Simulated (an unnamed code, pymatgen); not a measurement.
# Diffraction from BeB₂Mo₂ with strain component xy (engineering shear)

Space group Immm (no. 71), a = 3.1460 Å, b = 4.5266 Å, c = 6.7878 Å.

```
site  atom    x       y       z
  4j    Mo    0     1/2  0.7936
  4h     B  1/2  0.2925       0
  2a    Be    0       0       0
```

A made-up structure: cell and coordinates come from a PBEsol relaxation of a made-up starting structure.

Calculated pattern (pymatgen): kinematic powder X-ray diffraction, neutral independent atoms without anomalous dispersion, Lorentz-polarisation factor of an unpolarised beam without monochromator, isotropic B of 1.14 Å² (Mo), 1.82 Å² (B) and 1.57 Å² (Be).

Radiation: Co Kα (mean) X-rays, λ = 1.79026 Å; lines of intensity 0.1 or more. The frame has x along a, y in the ab plane and z along c*. The series: strain component xy (engineering shear), fractional coordinates held.

Lines within 0.002° are merged and each list is scaled to its strongest, cut at its first lines and, in the strained lists, at 1. Unstrained pattern:

```csv
2θ (°),d (Å),I,hkl
27.500,3.7660,22.1,011
30.585,3.3939,65.4,002
36.553,2.8543,7.2,101
40.547,2.5833,100.0,110
46.594,2.2633,33.8,020
51.629,2.0556,84.9,112
52.500,2.0239,27.3,013
56.767,1.8830,29.8,022
58.328,1.8369,20.8,103
60.629,1.7734,7.8,121
63.672,1.6970,4.0,004
69.370,1.5730,11.7,200
74.850,1.4729,0.6,031
76.152,1.4515,1.9,211
77.690,1.4272,8.0,202
77.748,1.4263,11.6,123
78.265,1.4183,4.6,114
82.287,1.3605,12.1,130
82.492,1.3577,2.2,024
87.004,1.3003,9.5,015
87.736,1.2917,9.5,220
90.282,1.2628,13.2,132
```

Strain -0.003: cell a = 3.1460 Å, b = 4.5266 Å, c = 6.7878 Å, α = 90.00°, β = 90.00°, γ = 90.17°; space group C2/m.

```
2θ (°)      I     hkl
27.500   33.8     011
30.585  100.0     002
36.553   10.9     101
40.487   76.8  1 -1 0
40.606   76.1     110
46.594   51.7     020
51.580   65.1  1 -1 2
51.678   64.7     112
52.500   41.7     013
56.767   45.6     022
58.328   31.8     103
60.540    6.0  1 -2 1
60.718    5.9     121
63.672    6.0     004
69.370   17.9     200
76.073    1.5  2 -1 1
76.232    1.5     211
77.668    8.9  1 -2 3
77.690   12.2     202
77.827    8.9     123
78.226    3.5  1 -1 4
78.305    3.5     114
82.170    9.3  1 -3 0
82.405    9.2     130
82.492    3.3     024
87.004   14.6     015
```

Strain -0.008: cell a = 3.1460 Å, b = 4.5267 Å, c = 6.7878 Å, α = 90.00°, β = 90.00°, γ = 90.46°; space group C2/m.

```csv
2θ (°),I,hkl
27.501,33.8,011
30.585,100.0,002
36.554,10.9,101
40.389,77.3,1 -1 0
40.706,75.6,110
46.595,51.7,020
51.498,65.5,1 -1 2
51.761,64.4,112
52.500,41.7,013
56.768,45.6,022
58.329,31.8,103
60.393,6.0,1 -2 1
60.867,5.9,121
63.672,6.0,004
69.372,17.9,200
75.942,1.5,2 -1 1
76.367,1.5,211
77.538,9.0,1 -2 3
77.691,12.2,202
77.960,8.8,123
78.161,3.5,1 -1 4
78.371,3.5,114
81.977,9.3,1 -3 0
82.493,3.3,024
82.602,9.2,130
87.004,14.6,015
```

Strain -0.015: cell a = 3.1461 Å, b = 4.5267 Å, c = 6.7878 Å, α = 90.00°, β = 90.00°, γ = 90.86°; space group C2/m.

| 2θ (°) | I | hkl |
| --- | --- | --- |
| 27.502 | 33.8 | 011 |
| 30.585 | 100.0 | 002 |
| 36.556 | 10.9 | 101 |
| 40.252 | 78.1 | 1 -1 0 |
| 40.847 | 74.8 | 110 |
| 46.598 | 51.7 | 020 |
| 51.385 | 65.9 | 1 -1 2 |
| 51.878 | 63.9 | 112 |
| 52.501 | 41.7 | 013 |
| 56.771 | 45.6 | 022 |
| 58.330 | 31.8 | 103 |
| 60.189 | 6.1 | 1 -2 1 |
| 61.077 | 5.8 | 121 |
| 63.672 | 6.0 | 004 |
| 69.377 | 17.9 | 200 |
| 75.761 | 1.5 | 2 -1 1 |
| 76.558 | 1.5 | 211 |
| 77.356 | 9.0 | 1 -2 3 |
| 77.696 | 12.2 | 202 |
| 78.070 | 3.5 | 1 -1 4 |
| 78.148 | 8.8 | 123 |
| 78.465 | 3.5 | 114 |
| 81.710 | 9.4 | 1 -3 0 |
| 82.495 | 3.3 | 024 |
| 82.881 | 9.1 | 130 |
| 86.971 | 7.4 | 2 -2 0 |

At strain -0.015, 110 at 40.547° splits into 40.252° (1 -1 0) and 40.847° (110); 112 at 51.629° splits into 51.385° (1 -1 2) and 51.878° (112); 002 at 30.585° hardly moves; 020 at 46.594° hardly moves. The symmetry falls from Immm to C2/m. A line shifts by Δ(2θ) = −2 tan θ Δd/d, more at high angle for equal Δd/d.

Wall times in the study that this comes from, which may hold more runs than are used here (BeB2Mo2), all on 4 threads of Intel Xeon Platinum 8375C at 2.90GHz (Ice Lake), shared host:

| program | run | level | atoms | k-mesh | cutoff | runs | wall time |
| --- | --- | --- | --- | --- | --- | --- | --- |
| pymatgen | X-ray powder pattern | – | – | – | – | 3 | 1.1 s each |
| unnamed code | cell relaxation | PBEsol | 5 | 10×10×10 | 420 eV | 1 | 13 s |

[Logs are printed without paths, hosts, clocks, repeated set-up lines and the standing remarks that a program may print on its own settings, such as how far it seeks lower states.]

[A formula made up here can match a known compound.]
